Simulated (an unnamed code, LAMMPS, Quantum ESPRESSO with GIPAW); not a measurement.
# 17O and 177Hf NMR of a model of amorphous hafnia

Aim: build a small model, relax it by DFT, and compute the NMR parameters of every atom, sorted by its surroundings. The system is an amorphous hafnia of 33 atoms, Hf11O22.

**1. Melt and quench**

A disordered network takes many picoseconds of dynamics to form, which is cheap only with a classical potential.

11 ZrO2 are placed at random in a cube, melted at 3500 K and cooled at 50 K/ps under a pair potential with partial charges, then annealed from 600 K and put through a short minimisation. The parameters are a working set for making starting structures, not a validated force field for this composition.

File glass.data:

```
glass

33 atoms
2 atom types

0 7.4770 xlo xhi
0 7.4770 ylo yhi
0 7.4770 zlo zhi

Masses

1 91.224 # Zr
2 15.999 # O

Atoms # charge

1 1 2.4000 6.2369 0.9067 0.0227
2 1 2.4000 0.9204 6.0996 2.8442
3 1 2.4000 3.1153 6.9050 0.5910
4 1 2.4000 0.3957 4.1619 4.0827
5 1 2.4000 0.7818 2.3925 1.8229
6 1 2.4000 5.7205 4.8668 3.8230
7 1 2.4000 3.3530 3.3205 5.7062
8 1 2.4000 5.9542 4.3934 5.7016
9 1 2.4000 5.8972 4.0495 1.8318
10 1 2.4000 2.5428 5.7882 3.9220
11 1 2.4000 3.1607 3.1952 0.2051
12 2 -1.2000 6.2313 1.8814 2.7405
13 2 -1.2000 4.2456 1.6634 4.0350
14 2 -1.2000 0.7568 0.4453 2.9179
15 2 -1.2000 3.0856 4.3096 1.9575
16 2 -1.2000 2.0502 0.3710 1.7380
17 2 -1.2000 6.2150 7.3880 2.3007
18 2 -1.2000 1.0164 7.0314 0.1287
19 2 -1.2000 3.9437 4.7518 4.5417
20 2 -1.2000 5.1107 2.1863 1.2742
21 2 -1.2000 4.0848 0.3372 2.7009
22 2 -1.2000 6.1454 2.5525 6.3088
23 2 -1.2000 7.1988 1.4358 4.6372
24 2 -1.2000 2.0539 0.9558 4.6161
[... 6 lines left out ...]
31 2 -1.2000 2.7161 5.2743 6.5175
32 2 -1.2000 5.8377 6.1051 7.0244
33 2 -1.2000 2.3089 2.9333 3.8215
```

File in.glass:

```
units metal
atom_style charge
boundary p p p
read_data glass.data
pair_style hybrid/overlay coul/dsf 0.25 8.0 pedone 5.5
pair_coeff * * coul/dsf
pair_coeff 1 1 pedone 0 1 1 20 # Zr-Zr
pair_coeff 1 2 pedone 0.206237 2.479675 2.436997 1 # Zr-O
pair_coeff 2 2 pedone 0.042395 1.379316 3.618701 22 # O-O
neigh_modify every 1 delay 0 check yes one 4000
minimize 1e-6 1e-6 300 3000
reset_timestep 0
timestep 0.001
velocity all create 3500 5269 mom yes rot yes
thermo_style custom step temp pe press vol density
thermo 5000
fix 1 all nvt temp 3500 3500 0.1
run 20000
unfix 1
timestep 0.002
thermo 2666
dump 1 all custom 6400 quench.dump id type xs ys zs
dump_modify 1 sort id
fix 2 all nvt temp 3500 300 0.1
run 32000
unfix 2
undump 1
thermo 2500
fix 3 all npt temp 600 300 0.1 iso 1.0 1.0 1.0
run 15000
unfix 3
fix 4 all box/relax iso 0.0
minimize 1e-10 1e-8 2000 20000
write_dump all custom final.dump id type xs ys zs modify sort id
```

Started as:

```
> lmp -in in.glass -log none -nocite
```

Numbers of over 12 decimals in the logs are rounded to 6 here.

The log of the run:

```text
LAMMPS
  orthogonal box = (0 0 0) to (7.477 7.477 7.477)
  33 atoms
   Step          Temp          E_pair         E_mol          TotEng         Press
         0   0             -205.45198      0             -205.45198      584716.64
        61   0             -496.56993      0             -496.56993      58293.352
61 steps with 33 atoms
Minimization stats:
  Stopping criterion = linesearch alpha is zero
  Energy initial, next-to-last, final =
      -205.45197661944  -496.569926248248  -496.569926248248
   Step          Temp          PotEng         Press          Volume        Density
         0   3500          -496.56993      95286.358      418.00564      5.3845307
      5000   3325.7714     -481.70076      183049.7       418.00564      5.3845307
     10000   3634.4914     -485.5984       109703.89      418.00564      5.3845307
     15000   3589.9452     -487.61604      128478.8       418.00564      5.3845307
     20000   3317.6019     -484.64063      231261.51      418.00564      5.3845307
20000 steps with 33 atoms
   Step          Temp          PotEng         Press          Volume        Density
     20000   3317.6019     -484.64063      231261.51      418.00564      5.3845307
     21328   3596.8092     -485.34032      141320.7       418.00564      5.3845307
     23994   3892.7433     -487.09864      128198.57      418.00564      5.3845307
     26660   2577.8095     -485.11713      175364.89      418.00564      5.3845307
     29326   3270.5333     -491.66787      146493.81      418.00564      5.3845307
     31992   1926.3079     -491.06957      85749.938      418.00564      5.3845307
     34658   1814.864      -492.77571      94450.045      418.00564      5.3845307
     37324   1631.7784     -493.09002      160366.64      418.00564      5.3845307
     39990   1736.8694     -492.89041      59222.841      418.00564      5.3845307
     42656   1338.1254     -495.05703      65849.057      418.00564      5.3845307
     45322   906.4716      -497.30216      63491.971      418.00564      5.3845307
     47988   585.38037     -498.293        56954.88       418.00564      5.3845307
     50654   519.33887     -499.49165      61303.103      418.00564      5.3845307
     52000   259.02528     -500.06125      66532.029      418.00564      5.3845307
32000 steps with 33 atoms
   Step          Temp          PotEng         Press          Volume        Density
     52000   259.02528     -500.06125      66532.029      418.00564      5.3845307
     52500   757.81106     -498.68385      13169.11       430.62241      5.2267698
     55000   503.10874     -498.6889       601.22766      433.93016      5.1869273
     57500   496.17113     -499.27801      9249.14        433.43535      5.1928487
     60000   419.0125      -499.19209     -21058.186      436.01612      5.1621124
     62500   288.34812     -499.16977     -10575.899      440.08664      5.1143661
     65000   292.29443     -499.66368     -16771.039      438.83972      5.1288981
     67000   338.61565     -499.96155      3785.2567      430.47468      5.2285635
15000 steps with 33 atoms
WARNING: Energy due to 1 extra global DOFs will be included in minimizer energies
   Step          Temp          PotEng         Press          Volume        Density
     67000   338.61565     -499.96155      3785.2567      430.47468      5.2285635
     67086   338.61565     -501.09453      4021.9202      428.45121      5.2532567
86 steps with 33 atoms
Minimization stats:
  Stopping criterion = linesearch alpha is zero
  Energy initial, next-to-last, final =
     -499.961545528336   -501.09453160913   -501.09453160913
```

After the quench: Zr replaced by Hf.

**2. DFT relaxation**

NMR parameters follow bond lengths and angles closely, so the start is relaxed by DFT first. Cell and atoms are free.

This step: DFT, PBE, plane waves, PAW, scalar-relativistic, relaxation; PAW set soft_1 (unnamed code).

File input.yaml:

```yaml
crystal:
  lattice:
    - [7.5387693711, 0.0, 0.0]
    - [0.0, 7.5387693711, 0.0]
    - [0.0, 0.0, 7.5387693711]
  atoms:
    - { symbol: Hf, position: [0.957949, 0.796255, 0.041051] }
    - { symbol: Hf, position: [0.327293, 0.382961, 0.056696] }
    - { symbol: Hf, position: [0.782089, 0.436763, 0.045304] }
    - { symbol: Hf, position: [0.049573, 0.229545, 0.339332] }
    - { symbol: Hf, position: [0.426051, 0.309526, 0.505466] }
    - { symbol: Hf, position: [0.368991, 0.720912, 0.529288] }
    - { symbol: Hf, position: [0.419639, 0.823346, 0.031099] }
    - { symbol: Hf, position: [0.695526, 0.994713, 0.765247] }
    - { symbol: Hf, position: [0.676929, 0.018533, 0.30533] }
    - { symbol: Hf, position: [0.114066, 0.190877, 0.781822] }
    - { symbol: Hf, position: [0.856691, 0.596869, 0.54635] }
    - { symbol: O, position: [0.533467, 0.55895, 0.060478] }
    - { symbol: O, position: [0.220975, 0.119465, 0.532761] }
    - { symbol: O, position: [0.469999, 0.830222, 0.757613] }
    - { symbol: O, position: [0.958792, 0.97874, 0.833245] }
    - { symbol: O, position: [0.290736, 0.067111, 0.963268] }
    - { symbol: O, position: [0.871995, 0.618177, 0.241024] }
    - { symbol: O, position: [0.616869, 0.135821, 0.54964] }
    - { symbol: O, position: [0.054138, 0.322414, 0.03202] }
    - { symbol: O, position: [0.451462, 0.846275, 0.305677] }
    - { symbol: O, position: [0.979014, 0.986631, 0.236743] }
    - { symbol: O, position: [0.453935, 0.204934, 0.240655] }
    - { symbol: O, position: [0.79239, 0.268401, 0.260722] }
    - { symbol: O, position: [0.843916, 0.622556, 0.848857] }
    - { symbol: O, position: [0.961444, 0.334984, 0.589425] }
    - { symbol: O, position: [0.323115, 0.372417, 0.764003] }
    - { symbol: O, position: [0.199248, 0.667123, 0.035709] }
    - { symbol: O, position: [0.686181, 0.242108, 0.886155] }
    - { symbol: O, position: [0.241938, 0.43256, 0.339679] }
    - { symbol: O, position: [0.576447, 0.536311, 0.516229] }
    - { symbol: O, position: [0.112076, 0.689106, 0.578142] }
    - { symbol: O, position: [0.684456, 0.910438, 0.042589] }
    - { symbol: O, position: [0.761886, 0.853388, 0.526552] }
  symmetry: { detect: false }
kpoints:
  mp_grid: { grid: [2, 2, 2] }
scf:
  occupations: { method: fermi_dirac, width: 0.05 }
hamiltonian:
  xc: pbe
  pseudopotentials: { kind: paw, paw: { folder: soft_1 } }
output:
  forces: true
  stress: true
relax:
  f_tol: 0.04
  max_steps: 150
  escape_saddle: false
  cell: { stress_tol: 0.4, fix: [] }
```

Started as:

```
> dft run input.yaml --threads 4 --pin off --max-ram 16384MiB --backend cpu --events-out ev --progress --plain --runs-dir out
```

The log of the run:

```text
Engine: dft, aarch64-unknown-linux-gnu
Pseudopotentials: kind: paw
Pseudopotential: Hf, paw, valence charge 26, recommended cutoff 420 eV (normal), soft_1/Hf.paw
Pseudopotential: O, paw, valence charge 6, recommended cutoff 420 eV (normal), soft_1/O.paw
Functional definition: PBE
  parameter kappa = 0.804
  parameter beta = 0.066725
  exchange = pbe_x(kappa = kappa, mu = beta*pi^2/3)
  correlation = pbe_c(beta = beta)
Crystal: 33 atoms, lattice volume = 428.451 Å³
Basis set: ecut = 420 eV, 8385 PW (Γ), exchange–correlation on 108×108×108 points (8 copies of the dense FFT grid, shifted against one another)
Bands: 251, of which v1, the nominal top of the filled ones, is band 209 counted from 1 (208 counted from 0)
Symmetry: 1 space group operations
k-points: 8
Non-local potential: Hf, projectors of the file, l = 0: 3, l = 1: 2, l = 2: 2, l = 3: 3
Non-local potential: O, projectors of the file, l = 0: 2, l = 1: 2, l = 2: 1
PAW form: soft (Blöchl's): semilocal exchange-correlation on the pseudo side does not see the compensation charge
PAW one-centre angular grid: Hf, 590 points (default); XC on 64 Gauss nodes
PAW one-centre angular grid: O, 110 points (default); XC on 64 Gauss nodes
Initial density: superposition of atomic densities (chi_scale 0.1, normalization cell, long waves kept (reshape's long-wave potential 0.07 eV rms))
Initial wavefunctions: pseudopotential atomic-orbital guess
Functional: x = pbe(κ = 0.804, μ = 0.219515), c = pbe(β = 0.066725)
SCF iter   1: F=—  HF=-185488.507331 eV  |F-HF|=—  |Δ(HF+E_count)|=         —  Δρ=8.74e-2  dr2=3.00e1  ethr=3.10e-3  ⟨swp⟩=5.6  Hψ=6046  notcnv=0  defer=123
preconditioner: auto → Resta (q_TF=auto, 2.717 Å⁻¹)  ε∞=4.7  [insulator: Δε(μ)=2.433 eV  Ē_g=18.680 eV  σ=0.050 eV  W_gap=1.00  n_scr=146 (ndim 8)  ℏωp=35.7 eV  f_vac=0.034  D(μ)=0.00/eV (n_scr^D=0)  ε∞_Penn≈4.7]
SCF iter   2: F=—  HF=-185481.918579 eV  |F-HF|=—  |Δ(HF+E_count)|=    6.59e0  Δρ=4.11e-2  dr2=7.26e0  ethr=3.10e-3  ⟨swp⟩=2.2  Hψ=3959  notcnv=0  defer=289
SCF iter   3: F=—  HF=-185480.091144 eV  |F-HF|=—  |Δ(HF+E_count)|=    1.83e0  Δρ=2.32e-2  dr2=2.21e0  ethr=1.74e-3  ⟨swp⟩=2.1  Hψ=3017  notcnv=0  defer=289
SCF iter   4: F=—  HF=-185479.708321 eV  |F-HF|=—  |Δ(HF+E_count)|=   3.83e-1  Δρ=7.42e-3  dr2=1.67e-1  ethr=5.28e-4  ⟨swp⟩=2.0  Hψ=4028  notcnv=0  defer=292
SCF iter   5: F=—  HF=-185479.824425 eV  |F-HF|=—  |Δ(HF+E_count)|=   1.16e-1  Δρ=5.16e-3  dr2=1.03e-1  ethr=3.98e-5  ⟨swp⟩=2.0  Hψ=3080  notcnv=0  defer=292
SCF iter   6: F=—  HF=-185479.802665 eV  |F-HF|=—  |Δ(HF+E_count)|=   2.18e-2  Δρ=1.07e-3  dr2=5.10e-3  ethr=2.46e-5  ⟨swp⟩=2.0  Hψ=3075  notcnv=0  defer=292
SCF iter   7: F=—  HF=-185479.806982 eV  |F-HF|=—  |Δ(HF+E_count)|=   4.32e-3  Δρ=5.32e-4  dr2=1.25e-3  ethr=1.22e-6  ⟨swp⟩=2.0  Hψ=3533  notcnv=0  defer=292
SCF iter   8: F=—  HF=-185479.808083 eV  |F-HF|=—  |Δ(HF+E_count)|=   1.10e-3  Δρ=4.01e-4  dr2=6.92e-4  ethr=2.98e-7  ⟨swp⟩=2.0  Hψ=3380  notcnv=0  defer=292
SCF iter   9: F=—  HF=-185479.808165 eV  |F-HF|=—  |Δ(HF+E_count)|=   8.22e-5  Δρ=9.74e-5  dr2=4.76e-5  ethr=1.65e-7  ⟨swp⟩=2.0  Hψ=2894  notcnv=0  defer=292
SCF iter  10: F=—  HF=-185479.808781 eV  |F-HF|=—  |Δ(HF+E_count)|=   6.16e-4  Δρ=7.64e-5  dr2=2.21e-5  ethr=1.14e-8  ⟨swp⟩=2.0  Hψ=3611  notcnv=0  defer=292
SCF iter  11: F=—  HF=-185479.808782 eV  |F-HF|=—  |Δ(HF+E_count)|=   8.18e-7  Δρ=1.73e-5  dr2=1.32e-6  ethr=5.30e-9  ⟨swp⟩=2.0  Hψ=3300  notcnv=0  defer=292
SCF iter  12: F=—  HF=-185479.808783 eV  |F-HF|=—  |Δ(HF+E_count)|=   1.41e-6  Δρ=1.16e-5  dr2=5.02e-7  ethr=3.16e-10  ⟨swp⟩=2.0  Hψ=3388  notcnv=0  defer=292
SCF iter  13: F=-185479.808783 eV  HF=-185479.808783 eV  |F-HF|=1.02e-8  |Δ(HF+E_count)|=   3.20e-8  Δρ=4.03e-6  dr2=6.67e-8  ethr=2.39e-11  ⟨swp⟩=3.9  Hψ=9009  notcnv=0
SCF 1 converged in 13 iterations: F = -185479.808783 eV  dr2 = 6.67e-8
[...]
SCF converged after 5 iterations
Free energy (F): -185483.398007 eV
Harris-Foulkes:  -185483.398007 eV  (|F-HF|=7.36e-9)
Internal energy: -185483.398007 eV  (E = F + TS)
E sigma→0 (E₀):  -185483.398007 eV
Fermi energy:    13.078837 eV
--- Per-component energies (eV) ---
  E_band       = -1275.384901
  E_kinetic    = 8155.976562
  E_local      = -87795.636507  (includes V_loc(G=0)·N_el)
  E_nonlocal   = 1852.894700
  E_hartree    = 41480.857519
  E_xc         = -4500.388642
  E_vxc        = -4803.947175  (∫ρ·V_xc dr)
  E_paw        = -88277.171332  (= ΣΔE_a)
  E_vpaw       = -1646.414757  (= ΣTr[D̂ρ^β])
  E_aug_tail   = 0.017551  (compensation charges beyond the density's cutoff)
  E_ewald      = -56399.947857
  E_smearing   = -0.000000  (= −TS)
  E_closure    = 0.000000  (closes the sum)
  Σ components = -185483.398007   (vs F -185483.398007, Δ=0.00e0)
--- Forces (eV/Å), atoms counted from 1 ---
  atom   1  Hf     0.00330417     0.02617718    -0.01631564
  atom   2  Hf    -0.00360785    -0.01107586    -0.00457150
  atom   3  Hf     0.00797935    -0.00460430    -0.00571254
  atom   4  Hf     0.00254459    -0.00163287     0.03345492
  atom   5  Hf     0.03779280     0.03606459     0.00267704
  atom   6  Hf    -0.01919721    -0.01681088    -0.00064988
  atom   7  Hf     0.01987264     0.00378896     0.00110099
  atom   8  Hf     0.00114474    -0.02251839    -0.02115984
  atom   9  Hf    -0.00727895    -0.01174658     0.02123288
  atom  10  Hf    -0.00078778    -0.00818754    -0.03059391
  atom  11  Hf    -0.00794049    -0.00040450    -0.00032484
  atom  12  O     -0.00424715    -0.02858554    -0.00201547
  atom  13  O     -0.00132740    -0.00977988    -0.00885931
  atom  14  O      0.00458736     0.01914495     0.01247518
[...]
atom  29  O     -0.00927651     0.00017120    -0.00526771
  atom  30  O     -0.01799745    -0.03204090     0.00396496
  atom  31  O      0.01504005     0.00019201     0.00058486
  atom  32  O      0.01572377    -0.01130366    -0.00591872
  atom  33  O     -0.00400074     0.02065024     0.00472611
  max |Σ_I F_I| component: 2.34e-5 eV/Å
--- Stress (GPa, compression-positive) ---
        0.031455      -0.031373       0.005507
       -0.031373       0.020292      -0.008113
        0.005507      -0.008113       0.049970
  P = ⅓ Tr σ = 0.0339 GPa (0.339 kbar)
--- Relaxed structure (27 steps of the walk, 24 accepted, 2 SCFs on fresh bases) ---
  F+E_penalty+E_count = -185483.39800694 eV   max|allowed force component| = 3.779e-2 eV/Å   (the final SCF, on the basis selected at the relaxed cell)
  cell:  # Å, volume = 424.7872 Å³
    - [7.907366, 0.542644, -0.023121]
    - [0.542644, 7.534031, 0.042911]
    - [-0.023121, 0.042911, 7.166123]
  atoms:
    - { symbol: Hf, position: [0.992538, 0.799005, 0.043167] }
    - { symbol: Hf, position: [0.336383, 0.380691, 0.052844] }
    - { symbol: Hf, position: [0.791179, 0.462060, 0.051974] }
    - { symbol: Hf, position: [0.042249, 0.205972, 0.332341] }
    - { symbol: Hf, position: [0.380346, 0.387855, 0.552517] }
    - { symbol: Hf, position: [0.359400, 0.826028, 0.543111] }
    - { symbol: Hf, position: [0.415472, 0.818374, 0.042920] }
    - { symbol: Hf, position: [0.673748, 1.041138, 0.796270] }
    - { symbol: Hf, position: [0.680300, 0.034640, 0.296652] }
    - { symbol: Hf, position: [0.054122, 0.176139, 0.799863] }
    - { symbol: Hf, position: [0.925519, 0.641301, 0.552070] }
    - { symbol: O, position: [0.534974, 0.544372, 0.034753] }
    - { symbol: O, position: [0.172104, 0.053916, 0.554347] }
    - { symbol: O, position: [0.469897, 0.885821, 0.778756] }
    - { symbol: O, position: [0.928386, 0.949411, 0.799193] }
    - { symbol: O, position: [0.187916, -0.024786, 0.987460] }
    - { symbol: O, position: [0.906427, 0.606604, 0.255777] }
    - { symbol: O, position: [0.564453, 0.176353, 0.554082] }
    - { symbol: O, position: [0.063798, 0.309877, 0.059689] }
    - { symbol: O, position: [0.443042, 0.911779, 0.301758] }
    - { symbol: O, position: [0.950779, 0.968995, 0.266715] }
    - { symbol: O, position: [0.520795, 0.161807, 0.042379] }
    - { symbol: O, position: [0.780099, 0.274852, 0.267723] }
    - { symbol: O, position: [0.902849, 0.608494, 0.850002] }
    - { symbol: O, position: [0.979587, 0.361537, 0.560509] }
[...]
- { symbol: O, position: [0.279173, 0.316883, 0.317741] }
    - { symbol: O, position: [0.510875, 0.583880, 0.533280] }
    - { symbol: O, position: [0.173976, 0.663116, 0.554962] }
    - { symbol: O, position: [0.703310, 0.867897, 0.054658] }
    - { symbol: O, position: [0.739358, 0.863780, 0.529459] }
```

It took 9.1 min on 4 threads of Arm Neoverse V2, shared host; peak memory 2.3 GiB.

Relaxation path (22 of 29):

```csv
step,energy less that of the first step (eV),largest force component (eV/Å),pressure (GPa),volume (Å³)
1,0.0000,1.7196,-2.20,428.45
2,-1.0784,1.6815,-0.15,423.15
4,-2.5974,0.5054,0.93,429.45
5,-2.8687,0.2354,0.40,432.43
6,-2.9568,0.1272,-0.11,436.76
8,-3.0375,0.2647,-0.08,436.67
9,-3.0801,0.1161,0.11,435.48
10,-3.1113,0.1705,0.06,434.74
12,-3.1691,0.3094,-0.04,434.06
13,-3.1594,0.4657,-0.37,434.51
14,-3.2207,0.2375,0.02,433.80
16,-3.3293,0.1586,-0.15,432.80
17,-3.4044,0.0953,-0.16,429.86
18,-3.3781,0.4810,0.80,425.18
20,-3.4303,0.1601,-0.13,426.10
21,-3.4325,0.2130,0.26,426.44
22,-3.4380,0.0663,0.09,425.98
24,-3.4491,0.1156,-0.08,423.90
25,-3.4548,0.0833,0.08,424.40
26,-3.4603,0.0181,-0.03,424.24
28,-3.5870,0.0384,0.02,424.79
29*,-3.5892,0.0378,0.03,424.79
```

Relaxation steps marked * repeat the geometry before them on a plane-wave basis chosen anew for their cell, so energy and pressure can jump there. Other such steps can lie between the rows shown. Relaxation steps 13, 18, 20 were tried and not accepted.

```csv
cell as run,before,after,change
a (Å),7.539,7.926,+5.1 %
b (Å),7.539,7.554,+0.2 %
c (Å),7.539,7.166,-4.9 %
α (°),90.00,89.35,-0.7 %
β (°),90.00,90.33,+0.4 %
γ (°),90.00,81.96,-8.9 %
volume (Å³/atom),12.98,12.87,-0.9 %
```

The atoms that moved most (Å, as changes of fractional coordinates times the final cell):

```csv
atom,dx,dy,dz,length
O22,0.510,-0.297,-1.424,1.542
O16,-0.863,-0.747,0.172,1.155
O28,0.869,0.224,-0.242,0.929
O29,0.232,-0.852,-0.163,0.898
Hf6,-0.019,0.787,0.104,0.794
Hf5,-0.320,0.567,0.342,0.736
O13,-0.423,-0.519,0.153,0.687
Hf11,0.568,0.372,0.041,0.681
```

The relaxed structure:

```
Hf O
1.0
     7.90737    0.54264   -0.02312
     0.54264    7.53403    0.04291
    -0.02312    0.04291    7.16612
Hf O
11 22
Direct
  0.99254 0.79900 0.04317
  0.33638 0.38069 0.05284
  0.79118 0.46206 0.05197
  0.04225 0.20597 0.33234
  0.38035 0.38786 0.55252
  0.35940 0.82603 0.54311
  0.41547 0.81837 0.04292
  0.67375 0.04114 0.79627
  0.68030 0.03464 0.29665
  0.05412 0.17614 0.79986
  0.92552 0.64130 0.55207
  0.53497 0.54437 0.03475
  0.17210 0.05392 0.55435
  0.46990 0.88582 0.77876
  0.92839 0.94941 0.79919
  0.18792 0.97521 0.98746
  0.90643 0.60660 0.25578
  0.56445 0.17635 0.55408
  0.06380 0.30988 0.05969
  0.44304 0.91178 0.30176
  0.95078 0.96899 0.26672
  0.52080 0.16181 0.04238
  0.78010 0.27485 0.26772
  0.90285 0.60849 0.85000
  0.97959 0.36154 0.56051
  0.27340 0.32738 0.79058
  0.22839 0.64902 0.07794
  0.79442 0.26424 0.85267
  0.27917 0.31688 0.31774
  0.51087 0.58388 0.53328
  0.17398 0.66312 0.55496
  0.70331 0.86790 0.05466
  0.73936 0.86378 0.52946
```

[end of part 1 of 3]

[Banner, clock, file and message-heading lines were taken out of the pw.x and gipaw.x logs.]

[Logs are printed without paths, hosts, clocks, repeated set-up lines and the standing remarks that a program may print on its own settings, such as how far it seeks lower states.]

[Hosts, paths, dates, database ids (printed as entryN), source tags and the programs' standing remarks are cut or masked in the printed files.]

[Where a shifted k mesh is named, it is that of the shielding runs; field gradients and relaxations by the unnamed code can have run on the unshifted mesh.]

[This study's Quantum ESPRESSO runs used a patched development version (8.0dev).]
